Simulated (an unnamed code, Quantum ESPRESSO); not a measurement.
# Quantum ESPRESSO and the unnamed code on the carriers of NaAgBr2 (invented, started as alpha-NaFeO2), part 2 of 4

Aim: do two plane-wave programs agree on the gap, masses and deformation potentials of NaAgBr2 (invented, started as alpha-NaFeO2)?

Quantum ESPRESSO 7.5 and the unnamed code; DFT PBEsol, scalar-relativistic, plane waves, GBRV ultrasoft pseudopotentials (the session's first sound run).

So far, gap on the ground-state mesh (eV): step 2 (ground state, Quantum ESPRESSO) 1.99.

## 3. Bands over the whole zone, Quantum ESPRESSO

A mesh of 12×12×12 points at fixed density shows where the extrema lie and feeds the interpolation.

The input, nscf.in:

```
&CONTROL
  verbosity = 'high'
  calculation = 'nscf'
  prefix      = 'x'
  outdir      = './tmp'
  pseudo_dir  = './pseudo'
/
&SYSTEM
  nbnd = 31
  ibrav       = 0
  nat         = 4
  ntyp        = 3
  ecutwfc     = 45.0
  ecutrho     = 270.0
  occupations = 'fixed'
/
&ELECTRONS
  diago_full_acc = .true.
  diago_thr_init = 1.0d-9
  conv_thr         = 1.0d-12
  mixing_beta      = 0.7
  electron_maxstep = 100
/
ATOMIC_SPECIES
 Na     22.9898  Na.upf
 Ag    107.8682  Ag.upf
 Br     79.9040  Br.upf
CELL_PARAMETERS angstrom
     2.072593190    1.196612236    6.568019842
    -2.072593190    1.196612236    6.568019842
     0.000000000   -2.393224472    6.568019842
ATOMIC_POSITIONS crystal
 Na     0.000000000   0.000000000   0.000000000
 Ag     0.500000000   0.500000000   0.500000000
 Br     0.245311784   0.245311784   0.245311784
 Br     0.754688216   0.754688216   0.754688216
K_POINTS automatic
 12 12 12 0 0 0
```

Started as:

```sh
> OMP_NUM_THREADS=1 mpirun -n 4 pw.x -nk 4 -in nscf.in > nscf.out
```

Log:

```text
[banner, memory and clock lines left out]
Program PWSCF v.7.5

     Atomic positions and unit cell read from directory:
     ./tmp/x.save/

     Message from routine setup:
     using ibrav=0 with symmetry is DISCOURAGED, use correct ibrav instead

     G-vector sticks info

     bravais-lattice index     =            0
     lattice parameter (alat)  =      13.2100  a.u.
     unit-cell volume          =     659.5532 (a.u.)^3
     number of atoms/cell      =            4
     number of atomic types    =            3
     number of electrons       =        42.00
     number of Kohn-Sham states=           31
     kinetic-energy cutoff     =      45.0000  Ry
     charge density cutoff     =     270.0000  Ry
     Exchange-correlation= SLA  PW   PSX  PSC
                           (   1   4  10   8   0   0   0)

     celldm(1)=  13.210038  celldm(2)=   0.000000  celldm(3)=   0.000000
     celldm(4)=   0.000000  celldm(5)=   0.000000  celldm(6)=   0.000000

     crystal axes: (cart. coord. in units of alat)
               a(1) = (   0.296489   0.171178   0.939570 )
               a(2) = (  -0.296489   0.171178   0.939570 )
               a(3) = (   0.000000  -0.342356   0.939570 )

     reciprocal axes: (cart. coord. in units 2 pi/alat)
               b(1) = (  1.686402  0.973645  0.354772 )
               b(2) = ( -1.686402  0.973645  0.354772 )
               b(3) = (  0.000000 -1.947289  0.354772 )

     PseudoPot. # 1 for Na read from file:
     ./pseudo/Na.upf
     Pseudo is Ultrasoft, Zval =  9.0
     Using radial grid of  819 points,  5 beta functions with:
                l(1) =   0
                l(2) =   0
                l(3) =   1
                l(4) =   1
                l(5) =   2
     Q(r) pseudized with  8 coefficients,  rinner =    1.250   1.250   1.250
                                                       1.250   1.250

     PseudoPot. # 2 for Ag read from file:
     ./pseudo/Ag.upf
     Pseudo is Ultrasoft + core correction, Zval = 19.0
     Using radial grid of  887 points,  6 beta functions with:
                l(1) =   0
                l(2) =   0
                l(3) =   1
                l(4) =   1
                l(5) =   2
                l(6) =   2
     Q(r) pseudized with  6 coefficients,  rinner =    1.300   1.300   1.300
                                                       1.300   1.300

     PseudoPot. # 3 for Br read from file:
     ./pseudo/Br.upf
     Pseudo is Ultrasoft + core correction, Zval =  7.0
     Using radial grid of  879 points,  6 beta functions with:
                l(1) =   0
                l(2) =   0
                l(3) =   1
                l(4) =   1
                l(5) =   2
                l(6) =   2
     Q(r) pseudized with  8 coefficients,  rinner =    1.200   1.200   1.200
                                                       1.200   1.200

     atomic species   valence    mass     pseudopotential
     Na                9.00    22.98980     Na( 1.00)
     Ag               19.00   107.86820     Ag( 1.00)
     Br                7.00    79.90400     Br( 1.00)

     12 Sym. Ops., with inversion, found

   Cartesian axes

     site n.     atom                  positions (alat units)
         1        Na     tau(   1) = (   0.0000000   0.0000000   0.0000000  )
         2        Ag     tau(   2) = (   0.0000000   0.0000000   1.4093553  )
         3        Br     tau(   3) = (  -0.0000000  -0.0000000   0.6914629  )
         4        Br     tau(   4) = (   0.0000000   0.0000000   2.1272477  )

   Crystallographic axes

     site n.     atom                  positions (cryst. coord.)
         1        Na     tau(   1) = (  0.0000000  0.0000000  0.0000000  )
         2        Ag     tau(   2) = (  0.5000000  0.5000000  0.5000000  )
         3        Br     tau(   3) = (  0.2453118  0.2453118  0.2453118  )
         4        Br     tau(   4) = (  0.7546882  0.7546882  0.7546882  )

     number of k points=   189
                       cart. coord. in units 2pi/alat
        k(    1) = (   0.0000000   0.0000000   0.0000000), wk =   0.0011574
        k(    2) = (   0.0000000  -0.1622741   0.0295643), wk =   0.0069444
        k(    3) = (   0.0000000  -0.3245482   0.0591287), wk =   0.0069444
        k(    4) = (   0.0000000  -0.4868224   0.0886930), wk =   0.0069444
        k(    5) = (   0.0000000  -0.6490965   0.1182574), wk =   0.0069444
        k(    6) = (   0.0000000  -0.8113706   0.1478217), wk =   0.0069444
        [...]

                       cryst. coord.
        k(    1) = (   0.0000000   0.0000000   0.0000000), wk =   0.0011574
        k(    2) = (   0.0000000   0.0000000   0.0833333), wk =   0.0069444
        k(    3) = (   0.0000000   0.0000000   0.1666667), wk =   0.0069444
        k(    4) = (   0.0000000   0.0000000   0.2500000), wk =   0.0069444
        k(    5) = (   0.0000000   0.0000000   0.3333333), wk =   0.0069444
        k(    6) = (   0.0000000   0.0000000   0.4166667), wk =   0.0069444
        [...]

     Dense  grid:    49397 G-vectors     FFT dimensions: (  72,  72,  72)

     Smooth grid:    26909 G-vectors     FFT dimensions: (  60,  60,  60)

     The potential is recalculated from file :
     ./tmp/x.save/charge-density

     Starting wfcs are   26 randomized atomic wfcs +    5 random wfcs

     Band Structure Calculation
     Davidson diagonalization with overlap

     Computing kpt #:     1  of    48 on this pool

     Computing kpt #:     2  of    48 on this pool

     Computing kpt #:     3  of    48 on this pool

     Computing kpt #:     4  of    48 on this pool

     Computing kpt #:     5  of    48 on this pool

     Computing kpt #:     6  of    48 on this pool

     Computing kpt #:     7  of    48 on this pool

     Computing kpt #:     8  of    48 on this pool

     Computing kpt #:     9  of    48 on this pool

     Computing kpt #:    10  of    48 on this pool

     Computing kpt #:    11  of    48 on this pool

     Computing kpt #:    12  of    48 on this pool

     Computing kpt #:    13  of    48 on this pool

     Computing kpt #:    14  of    48 on this pool

     Computing kpt #:    15  of    48 on this pool

     Computing kpt #:    16  of    48 on this pool

[...]
Computing kpt #:    41  of    48 on this pool

     Computing kpt #:    42  of    48 on this pool

     Computing kpt #:    43  of    48 on this pool

     Computing kpt #:    44  of    48 on this pool

     Computing kpt #:    45  of    48 on this pool
     c_bands:  1 eigenvalues not converged

     Computing kpt #:    46  of    48 on this pool

     Computing kpt #:    47  of    48 on this pool

     Computing kpt #:    48  of    48 on this pool

     ethr =  1.00E-09,  avg # of iterations = 53.7

     End of band structure calculation

          k = 0.0000 0.0000 0.0000 (  3375 PWs)   bands (ev):

   -84.3670 -47.9165 -47.9058 -47.9058 -45.3574 -17.4498 -17.4435 -17.4435
    -9.2336  -8.7873   0.9187   1.8074   1.8074   3.0224   3.0224   3.3622
     3.7887   3.7887   3.9550   4.9911   4.9911   7.0930   9.4821  12.5912
    12.5912  13.2143  14.4109  14.4109  14.8495  16.6663  17.1695

          k = 0.0000-0.1623 0.0296 (  3378 PWs)   bands (ev):

   -84.3670 -47.9164 -47.9059 -47.9058 -45.3574 -17.4495 -17.4444 -17.4436
    -9.2114  -8.7843   0.9775   1.7870   1.8201   2.9379   2.9745   3.2925
     3.6790   3.8066   3.9198   4.8887   4.9618   7.4043   9.7355  12.0549
    12.7286  13.4575  14.0612  14.4538  14.9950  16.1932  17.0147

          k = 0.0000-0.3245 0.0591 (  3375 PWs)   bands (ev):

   -84.3670 -47.9164 -47.9061 -47.9059 -45.3573 -17.4488 -17.4469 -17.4441
    -9.1492  -8.7765   1.1400   1.7440   1.8512   2.5640   2.8772   3.1919
     3.5646   3.7693   3.8128   4.7041   4.8994   8.1250  10.3007  11.4287
    13.0971  13.3576  13.6009  14.5564  14.7338  15.4346  16.9067

          k = 0.0000-0.4868 0.0887 (  3360 PWs)   bands (ev):

   -84.3670 -47.9164 -47.9062 -47.9059 -45.3572 -17.4504 -17.4476 -17.4448
    -9.0600  -8.7676   1.3451   1.7302   1.8804   2.0626   2.8102   3.1435
     3.3074   3.6363   3.7385   4.6104   4.8536   8.8856  10.4680  11.5360
    12.9757  13.3421  13.5477  13.7961  14.6959  15.5433  17.0532

     [... levels at further points cut ...]
          k = 0.0000 0.0000-0.5322 (  3392 PWs)   bands (ev):

   -84.3670 -47.9165 -47.9059 -47.9059 -45.3574 -17.4499 -17.4435 -17.4435
    -9.1003  -8.9373   1.5344   1.8421   1.8421   2.6497   3.0235   3.0235
     3.4539   3.6484   3.6484   5.1004   5.1004   8.6142   9.2777  12.3722
    12.9574  12.9574  13.7333  14.7375  14.7375  15.6163  15.6163

     highest occupied, lowest unoccupied level (ev):     5.1004    7.0930

     XML data file, pseudopotentials, collected wavefunctions
```

This step gave:

```yaml
gap_on_the_band_mesh: 1.993 eV
```

[end of part 2 of 4]

[Launcher and loader lines and one remark on files are left out of these logs.]

[Logs are printed without paths, hosts, clocks, repeated set-up lines and the standing remarks that a program may print on its own settings, such as how far it seeks lower states.]

[Hosts, paths, dates, database ids (printed as entryN), source tags and the programs' standing remarks are cut or masked in the printed files.]
